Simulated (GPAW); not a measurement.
**STM contrast on a 7-layer slab of Co(0001)**

Wanted: filled- and empty-state images of a 7-layer slab of Co(0001), with its work function.

Program: GPAW 26.7.0. Level of theory: GPAW, PAW setups; slab in vacuum, relaxation, in the first sound run; inputs show where later runs differ. Results are calculated unless marked as measured.

## (1) Set-up

The cell holds 7 atoms: 7 Co. Its edges and angles: a = 2.510 Å, b = 2.510 Å, c = 28.214 Å, α = 90.0°, β = 90.0°, γ = 60.0°. Vacuum lies along c.

As a file:

```
Co
1.0
     2.51000    0.00000    0.00000
     1.25500    2.17372    0.00000
     0.00000    0.00000   28.21366
Co
7
Direct
  0.00000 0.00000 0.28355
  0.66667 0.66667 0.35570
  0.00000 0.00000 0.42785
  0.66667 0.66667 0.50000
  0.00000 0.00000 0.57215
  0.66667 0.66667 0.64430
  0.00000 0.00000 0.71645
```

## (2) Relaxation

The atoms are relaxed first, since the surface dipole, and with it the work function, follows the positions of the outer layers. The lowest 3 atoms are held at bulk positions and keep their forces.

run.py reads:

```python
import json
import numpy as np
from ase import Atoms
from ase.constraints import FixAtoms
from ase.optimize import BFGS
from gpaw import GPAW, PW

slab = Atoms(
    ['Co', 'Co', 'Co', 'Co', 'Co', 'Co', 'Co'],
    positions=[
        [0.00000, 0.00000, 8.00000],
        [2.51000, 1.44915, 10.03561],
        [0.00000, 0.00000, 12.07122],
        [2.51000, 1.44915, 14.10683],
        [0.00000, 0.00000, 16.14244],
        [2.51000, 1.44915, 18.17805],
        [0.00000, 0.00000, 20.21366]],
    cell=[[2.51, 0.0, 0.0], [1.255, 2.17372, 0.0], [0.0, 0.0, 28.21366]],
    pbc=[True, True, False],
    magmoms=[1.7, 1.7, 1.7, 1.7, 1.7, 1.7, 1.7])

slab.calc = GPAW(mode=PW(400), xc='PBE', kpts={'size': (14, 14, 1), 'gamma': True},
                 occupations={'name': 'fermi-dirac', 'width': 0.1}, nbands='160%',
                 convergence={'density': 1e-05}, maxiter=200,
                 poissonsolver={'dipolelayer': 'xy'},
                 symmetry={'tolerance': 1e-3, 'extra_ids': [1, 1, 1, 0, 0, 0, 0]}, txt='slab.txt')
result = {}
slab.set_constraint(FixAtoms([0, 1, 2]))
path = []
opt = BFGS(slab, maxstep=0.2)
opt.attach(lambda: path.append((slab.get_potential_energy(), slab.positions.tolist(), slab.get_forces().tolist())))
result['relaxed'] = bool(opt.run(fmax=0.03, steps=40))
result['path'] = path
energy = slab.get_potential_energy()
fermi = slab.calc.get_fermi_level()
v = slab.calc.get_electrostatic_potential().mean((0, 1)) - fermi
n = slab.calc.get_pseudo_density().mean((0, 1))
L = slab.cell[2, 2]
z = np.arange(len(v)) * L / len(v)
low, high = slab.positions[:, 2].min(), slab.positions[:, 2].max()
below, above = np.interp([low - 5.8, high + 5.8], z, v)
slopes = [np.interp(x, z, np.gradient(v, z)) for x in (low - 5.8, high + 5.8)]
eps = np.array([[slab.calc.get_eigenvalues(k, s) for k in range(len(slab.calc.get_ibz_k_points()))]
                for s in range(slab.calc.get_number_of_spins())]) - fermi
top, bottom = eps[eps < 0].max(), eps[eps > 0].min()
dipole = slab.get_dipole_moment()[2]
print(f'energy {energy:.4f} eV, Fermi level {fermi:.4f} eV, dipole {dipole:.5f} e A')
print(f'potential 5.8 A off the faces, from the Fermi level: lower {below:.4f} eV, upper {above:.4f} eV')
print(f'slope of the potential there: lower {slopes[0]:.5f}, upper {slopes[1]:.5f} eV/A')
print(f'nearest levels on the mesh: {top:.4f} and {bottom:.4f} eV')
print('magnetic moment', round(slab.get_magnetic_moment(), 3))
result.update(energy=energy, fermi=fermi, dipole=dipole, below=below, above=above, slopes=slopes, edges=[top, bottom],
              z=z.tolist(), v=v.tolist(), n=n.tolist(), positions=slab.positions.tolist(),
              forces=slab.get_forces(apply_constraint=False).tolist(), moments=slab.get_magnetic_moments().tolist())
json.dump(result, open('result.json', 'w'))
```

Command:

```console
$ OMP_NUM_THREADS=1 OPENBLAS_NUM_THREADS=1 python run.py
```

The log of the run:

```text
Step          Energy          fmax
BFGS:    0      -54.439418        0.388104
BFGS:    1      -54.443169        0.346085
BFGS:    2      -54.452503        0.139536
BFGS:    3      -54.452881        0.077539
BFGS:    4      -54.453139        0.083531
BFGS:    5      -54.454320        0.072222
BFGS:    6      -54.454741        0.089947
BFGS:    7      -54.455064        0.091475
BFGS:    8      -54.455285        0.081158
BFGS:    9      -54.455967        0.074230
BFGS:   10      -54.456489        0.084289
BFGS:   11      -54.457122        0.093368
BFGS:   12      -54.457346        0.079398
BFGS:   13      -54.457561        0.048098
BFGS:   14      -54.457692        0.025217
energy -54.3387 eV, Fermi level 2.8400 eV, dipole 0.00164 e A
potential 5.8 A off the faces, from the Fermi level: lower 4.9969 eV, upper 4.9522 eV
slope of the potential there: lower -0.00053, upper 0.00046 eV/A
nearest levels on the mesh: -0.0053 and 0.0102 eV
magnetic moment 11.683
```

Elapsed: 1.9 h, on 1 thread of Arm Neoverse V1, shared host; peak memory 0.33 GiB.

Relaxation path:

| step | energy less that of the first step (eV) | largest force (eV/Å) |
| --- | --- | --- |
| 1 | 0.0000 | 0.3881 |
| 2 | -0.0043 | 0.3461 |
| 3 | -0.0168 | 0.1395 |
| 4 | -0.0168 | 0.0775 |
| 5 | -0.0170 | 0.0835 |
| 6 | -0.0178 | 0.0722 |
| 7 | -0.0184 | 0.0899 |
| 8 | -0.0190 | 0.0915 |
| 9 | -0.0194 | 0.0812 |
| 10 | -0.0206 | 0.0742 |
| 11 | -0.0213 | 0.0843 |
| 12 | -0.0220 | 0.0934 |
| 13 | -0.0221 | 0.0794 |
| 14 | -0.0222 | 0.0481 |
| 15 | -0.0224 | 0.0252 |

The atoms that moved most (Å):

| atom | dx | dy | dz | length |
| --- | --- | --- | --- | --- |
| Co7 | 0.000 | 0.000 | -0.111 | 0.111 |
| Co5 | 0.000 | 0.000 | -0.045 | 0.045 |
| Co6 | 0.000 | 0.000 | -0.039 | 0.039 |
| Co4 | 0.000 | 0.000 | -0.018 | 0.018 |

The relaxed structure:

```xyz
7
Lattice="2.5100 0.0000 0.0000 1.2550 2.1737 0.0000 0.0000 0.0000 28.2137" Properties=species:S:1:pos:R:3
Co    0.0000    0.0000    8.0000
Co    2.5100    1.4491   10.0356
Co    0.0000    0.0000   12.0712
Co    2.5100    1.4491   14.0886
Co    0.0000    0.0000   16.0977
Co    2.5100    1.4491   18.1393
Co    0.0000    0.0000   20.1029
```

Numbers from this step:

```
dipole along the normal                    : 0.001637 e·Å
levels nearest the Fermi level on the mesh : -0.005272, 0.01018 eV from the Fermi level
upper work function                        : 4.952 eV
lower work function                        : 4.997 eV
site moments                               : 1.799, 1.745, 1.698, 1.698, 1.696, 1.731, 1.779 μB
sum of the site moments                    : 12.15 μB
```

The electrostatic potential energy of an electron (without an applied field's), less the Fermi level, planar mean oscillates, so the rows of the table below give means over windows of 1.99 Å about each position, cut where the curve ends. Its maxima inside the range that stand out by 2 % of the span (Å: eV): 9.0: -0.706, 11.1: -0.698, 13.1: -0.804, 15.0: -0.921, 17.1: -0.655, 19.1: -1.29. Its minima: 8.0: -23.5, 10.0: -23.9, 12.1: -23.6, 14.1: -23.8, 16.1: -23.8, 18.2: -23.7, 20.1: -23.6.

Table of electrostatic potential energy of an electron (without an applied field's), less the Fermi level, planar mean by z; means over each step:

z (Å), electrostatic potential energy of an electron (without an applied field's), less the Fermi level, planar mean (eV) and a bar from the least value:
```
     0.99        5.0 ##############################
     2.98        5.0 ##############################
     4.97        4.9 ##############################
     6.96       -2.8 ###############
     8.95      -10.1 ##
    10.94      -10.1 ##
    12.93      -10.3 #
    14.92      -10.4 #
    16.91      -10.1 ##
    18.90      -11.0 
    20.89       -6.1 #########
    22.88        4.8 ##############################
    24.87        5.0 ##############################
    26.86        5.0 ##############################
```

The pseudo valence density, planar mean oscillates, so the rows of the table below give means over windows of 2.09 Å about each position, cut where the curve ends. Its maxima inside the range that stand out by 2 % of the span (Å: e/Å³): 7.9: 1.77, 10.0: 1.81, 12.1: 1.77, 14.0: 1.72, 16.1: 1.80, 18.2: 1.78, 20.1: 1.79. Its minima: 9.0: 0.301, 11.1: 0.300, 13.2: 0.315, 15.0: 0.312, 17.1: 0.297, 19.0: 0.342.

Table of pseudo valence density, planar mean by z; means over each step:

| z (Å) | pseudo valence density, planar mean (e/Å³) |
| --- | --- |
| 3.13 | 2.2e-5 |
| 5.22 | 0.00414 |
| 7.31 | 0.632 |
| 9.40 | 0.812 |
| 11.49 | 0.809 |
| 13.58 | 0.811 |
| 15.67 | 0.809 |
| 17.77 | 0.802 |
| 19.85 | 0.801 |
| 21.95 | 0.0446 |
| 24.03 | 2.2e-4 |
| 26.12 | 1.9e-6 |

Site moment by atom:

| atom | site moment (μB) |
| --- | --- |
| Co1 | 1.80 |
| Co2 | 1.75 |
| Co3 | 1.70 |
| Co4 | 1.70 |
| Co5 | 1.70 |
| Co6 | 1.73 |
| Co7 | 1.78 |

The relaxation lowered the energy of the cell by 0.0224 eV (energies extrapolated to zero smearing; the optimiser's log prints free energies). The largest force left on a free atom is 0.025 eV/Å.

## (3) The slab's potential

With the geometry fixed, the planar mean of the potential gives the vacuum level on each side.

This step: GPAW, PAW setups; slab in vacuum (GPAW 26.7.0).

Changes to run.py since step 2:

```diff
@@ -3,4 +3,3 @@
 from ase import Atoms
-from ase.constraints import FixAtoms
-from ase.optimize import BFGS
+from ase.dft.stm import STM
 from gpaw import GPAW, PW
@@ -13,6 +12,6 @@
         [0.00000, 0.00000, 12.07122],
-        [2.51000, 1.44915, 14.10683],
-        [0.00000, 0.00000, 16.14244],
-        [2.51000, 1.44915, 18.17805],
-        [0.00000, 0.00000, 20.21366]],
+        [2.51000, 1.44915, 14.08861],
+        [-0.00000, 0.00000, 16.09766],
+        [2.51000, 1.44915, 18.13934],
+        [-0.00000, 0.00000, 20.10294]],
     cell=[[2.51, 0.0, 0.0], [1.255, 2.17372, 0.0], [0.0, 0.0, 28.21366]],
@@ -25,10 +24,4 @@
                  poissonsolver={'dipolelayer': 'xy'},
-                 symmetry={'tolerance': 1e-3, 'extra_ids': [1, 1, 1, 0, 0, 0, 0]}, txt='slab.txt')
+                 symmetry={'tolerance': 1e-3}, txt='slab.txt')
 result = {}
-slab.set_constraint(FixAtoms([0, 1, 2]))
-path = []
-opt = BFGS(slab, maxstep=0.2)
-opt.attach(lambda: path.append((slab.get_potential_energy(), slab.positions.tolist(), slab.get_forces().tolist())))
-result['relaxed'] = bool(opt.run(fmax=0.03, steps=40))
-result['path'] = path
 energy = slab.get_potential_energy()
@@ -54,2 +47,16 @@
               forces=slab.get_forces(apply_constraint=False).tolist(), moments=slab.get_magnetic_moments().tolist())
+
+# Images need the states of the whole zone, up to time reversal
+slab.calc = slab.calc.fixed_density(symmetry={'point_group': False}, txt='states.txt', nbands='250%',
+                                    convergence={'bands': 'CBM+1.8'})
+stm = STM(slab)
+result['stm'] = []
+for bias in [-2.0, -1.0, 1.5]:
+    height = high + 3.5
+    current = stm.get_averaged_current(bias, height)
+    x, y, h = stm.scan(bias, current)
+    i, f = divmod(height / L * stm.ldos.shape[2], 1)
+    I = abs((1 - f) * stm.ldos[:, :, int(i)] + f * stm.ldos[:, :, int(i) + 1])
+    print(f'bias {bias} V: mean current at 3.5 A {current:.4e}, corrugation {np.ptp(h):.4f} A')
+    result['stm'].append(dict(bias=bias, current=current, h=(h - high).tolist(), I=I.tolist()))
 json.dump(result, open('result.json', 'w'))
```

The log of the run:

```text
energy -54.3387 eV, Fermi level 2.8401 eV, dipole 0.00157 e A
potential 5.8 A off the faces, from the Fermi level: lower 4.9969 eV, upper 4.9520 eV
slope of the potential there: lower -0.00052, upper 0.00044 eV/A
nearest levels on the mesh: -0.0052 and 0.0102 eV
magnetic moment 11.683
bias -2.0 V: mean current at 3.5 A 2.1680e-04, corrugation 0.0149 A
bias -1.0 V: mean current at 3.5 A 1.4673e-04, corrugation 0.0091 A
bias 1.5 V: mean current at 3.5 A 2.8745e-04, corrugation 0.0341 A
```

Run time: 32 min. Hardware: 1 thread; peak memory 1.3 GiB.

Numbers from this step:

```yaml
dipole_along_the_normal: 0.001571 e·Å
levels_nearest_the_fermi_level_on_the_mesh: -0.005246, 0.01016 eV from the Fermi level
corrugation_minus_2: 0.01495 Å
corrugation_minus_1: 0.009081 Å
corrugation_1p5: 0.03410 Å
```

The electrostatic potential energy of an electron (without an applied field's), less the Fermi level, planar mean oscillates, so the rows of the table below give means over windows of 1.99 Å about each position, cut where the curve ends. Its maxima inside the range that stand out by 2 % of the span (Å: eV): 9.0: -0.706, 11.1: -0.698, 13.1: -0.804, 15.0: -0.921, 17.1: -0.655, 19.1: -1.29. Its minima: 8.0: -23.5, 10.0: -23.9, 12.1: -23.6, 14.1: -23.8, 16.1: -23.8, 18.2: -23.7, 20.1: -23.6.

The electrostatic potential energy of an electron (without an applied field's), less the Fermi level, planar mean by z; means over each step:

| z (Å) | electrostatic potential energy of an electron (without an applied field's), less the Fermi level, planar mean (eV) |
| --- | --- |
| 0.99 | 5.00 |
| 2.98 | 5.00 |
| 4.97 | 4.94 |
| 6.96 | -2.77 |
| 8.95 | -10.1 |
| 10.94 | -10.1 |
| 12.93 | -10.3 |
| 14.92 | -10.4 |
| 16.91 | -10.1 |
| 18.90 | -11.0 |
| 20.89 | -6.07 |
| 22.88 | 4.85 |
| 24.87 | 4.95 |
| 26.86 | 4.95 |

The pseudo valence density, planar mean oscillates, so the rows of the table below give means over windows of 2.09 Å about each position, cut where the curve ends. Its maxima inside the range that stand out by 2 % of the span (Å: e/Å³): 7.9: 1.77, 10.0: 1.81, 12.1: 1.77, 14.0: 1.72, 16.1: 1.80, 18.2: 1.78, 20.1: 1.79. Its minima: 9.0: 0.301, 11.1: 0.300, 13.2: 0.315, 15.0: 0.312, 17.1: 0.297, 19.0: 0.342.

Pseudo valence density, planar mean against z; means over each step:

z (Å), pseudo valence density, planar mean (e/Å³) and a bar:
```
     3.13       0.00 
     5.22       0.00 
     7.31       0.63 #######################
     9.40       0.81 ##############################
    11.49       0.81 ##############################
    13.58       0.81 ##############################
    15.67       0.81 ##############################
    17.77       0.80 ##############################
    19.85       0.80 ##############################
    21.95       0.04 ##
    24.03       0.00 
    26.12       0.00
```

Tip height over the top atom over a1 and a2. Sample bias -2 V, constant current at the mean current 3.5 Å over the top atom.

Values in Å, 12 rows by 12 columns:
```
3.495 3.495 3.499 3.503 3.502 3.499 3.497 3.497 3.499 3.502 3.503 3.499
3.500 3.499 3.500 3.503 3.502 3.500 3.500 3.500 3.500 3.500 3.502 3.503
3.503 3.501 3.501 3.503 3.502 3.500 3.501 3.503 3.503 3.501 3.500 3.502
3.501 3.501 3.500 3.501 3.501 3.499 3.500 3.503 3.505 3.503 3.500 3.499
3.497 3.499 3.499 3.499 3.499 3.497 3.497 3.500 3.503 3.503 3.500 3.497
3.496 3.497 3.500 3.500 3.500 3.497 3.496 3.497 3.500 3.501 3.500 3.497
3.497 3.497 3.501 3.504 3.504 3.501 3.497 3.497 3.499 3.500 3.500 3.499
3.501 3.499 3.500 3.504 3.506 3.504 3.500 3.499 3.501 3.502 3.502 3.502
3.503 3.501 3.499 3.500 3.504 3.504 3.500 3.499 3.501 3.503 3.503 3.503
3.500 3.501 3.500 3.499 3.500 3.501 3.500 3.499 3.500 3.501 3.500 3.499
3.495 3.499 3.501 3.501 3.499 3.497 3.497 3.499 3.501 3.501 3.499 3.495
3.491 3.495 3.500 3.503 3.501 3.497 3.496 3.497 3.501 3.503 3.500 3.495
```
Columns: a1 from 0 to 0.917; rows upwards: a2 from 0 to 0.917.

Local density of states summed over the bias window over a1 and a2. Sample bias -2 V, constant height 3.5 Å over the top atom.

Values in units of 1e-4 arbitrary, 12 rows by 12 columns:
```
2.1 2.1 2.2 2.2 2.2 2.2 2.1 2.1 2.2 2.2 2.2 2.2
2.2 2.2 2.2 2.2 2.2 2.2 2.2 2.2 2.2 2.2 2.2 2.2
2.2 2.2 2.2 2.2 2.2 2.2 2.2 2.2 2.2 2.2 2.2 2.2
2.2 2.2 2.2 2.2 2.2 2.2 2.2 2.2 2.2 2.2 2.2 2.2
2.1 2.2 2.2 2.2 2.2 2.1 2.1 2.2 2.2 2.2 2.2 2.1
2.1 2.2 2.2 2.2 2.2 2.2 2.1 2.1 2.2 2.2 2.2 2.1
2.1 2.2 2.2 2.2 2.2 2.2 2.2 2.1 2.2 2.2 2.2 2.2
2.2 2.2 2.2 2.2 2.2 2.2 2.2 2.2 2.2 2.2 2.2 2.2
2.2 2.2 2.2 2.2 2.2 2.2 2.2 2.2 2.2 2.2 2.2 2.2
2.2 2.2 2.2 2.2 2.2 2.2 2.2 2.2 2.2 2.2 2.2 2.2
2.1 2.2 2.2 2.2 2.2 2.2 2.2 2.2 2.2 2.2 2.2 2.1
2.1 2.1 2.2 2.2 2.2 2.1 2.1 2.1 2.2 2.2 2.2 2.1
```
Columns: a1 from 0 to 0.917; rows upwards: a2 from 0 to 0.917.

Tip height over the top atom over a1 and a2. Sample bias -1 V, constant current at the mean current 3.5 Å over the top atom.

Ten even steps from '0' (3.4940 Å) to '9' (3.5030 Å):
```
224787557874
656799878997
877889988998
765677888887
454454578875
345554358985
446666447997
755656557898
864566546877
675456545764
257654456752
026874347862
```
Columns: a1 from 0 to 0.917; rows upwards: a2 from 0 to 0.917.

Local density of states summed over the bias window over a1 and a2. Sample bias -1 V, constant height 3.5 Å over the top atom.

Values in units of 1e-4 arbitrary, 12 rows by 12 columns:
```
1.4 1.4 1.5 1.5 1.5 1.5 1.5 1.5 1.5 1.5 1.5 1.5
1.5 1.5 1.5 1.5 1.5 1.5 1.5 1.5 1.5 1.5 1.5 1.5
1.5 1.5 1.5 1.5 1.5 1.5 1.5 1.5 1.5 1.5 1.5 1.5
1.5 1.5 1.5 1.5 1.5 1.5 1.5 1.5 1.5 1.5 1.5 1.5
1.5 1.5 1.5 1.5 1.5 1.5 1.5 1.5 1.5 1.5 1.5 1.5
1.5 1.5 1.5 1.5 1.5 1.5 1.5 1.5 1.5 1.5 1.5 1.5
1.5 1.5 1.5 1.5 1.5 1.5 1.5 1.5 1.5 1.5 1.5 1.5
1.5 1.5 1.5 1.5 1.5 1.5 1.5 1.5 1.5 1.5 1.5 1.5
1.5 1.5 1.5 1.5 1.5 1.5 1.5 1.5 1.5 1.5 1.5 1.5
1.5 1.5 1.5 1.5 1.5 1.5 1.5 1.5 1.5 1.5 1.5 1.5
1.4 1.5 1.5 1.5 1.5 1.5 1.5 1.5 1.5 1.5 1.5 1.4
1.4 1.4 1.5 1.5 1.5 1.5 1.5 1.5 1.5 1.5 1.5 1.4
```
Columns: a1 from 0 to 0.917; rows upwards: a2 from 0 to 0.917.

(Continued in part 2 of 2.)

[Logs are printed without paths, hosts, clocks, repeated set-up lines and the standing remarks that a program may print on its own settings, such as how far it seeks lower states.]

[Hosts, paths, dates, database ids (printed as entryN), source tags and the programs' standing remarks are cut or masked in the printed files.]
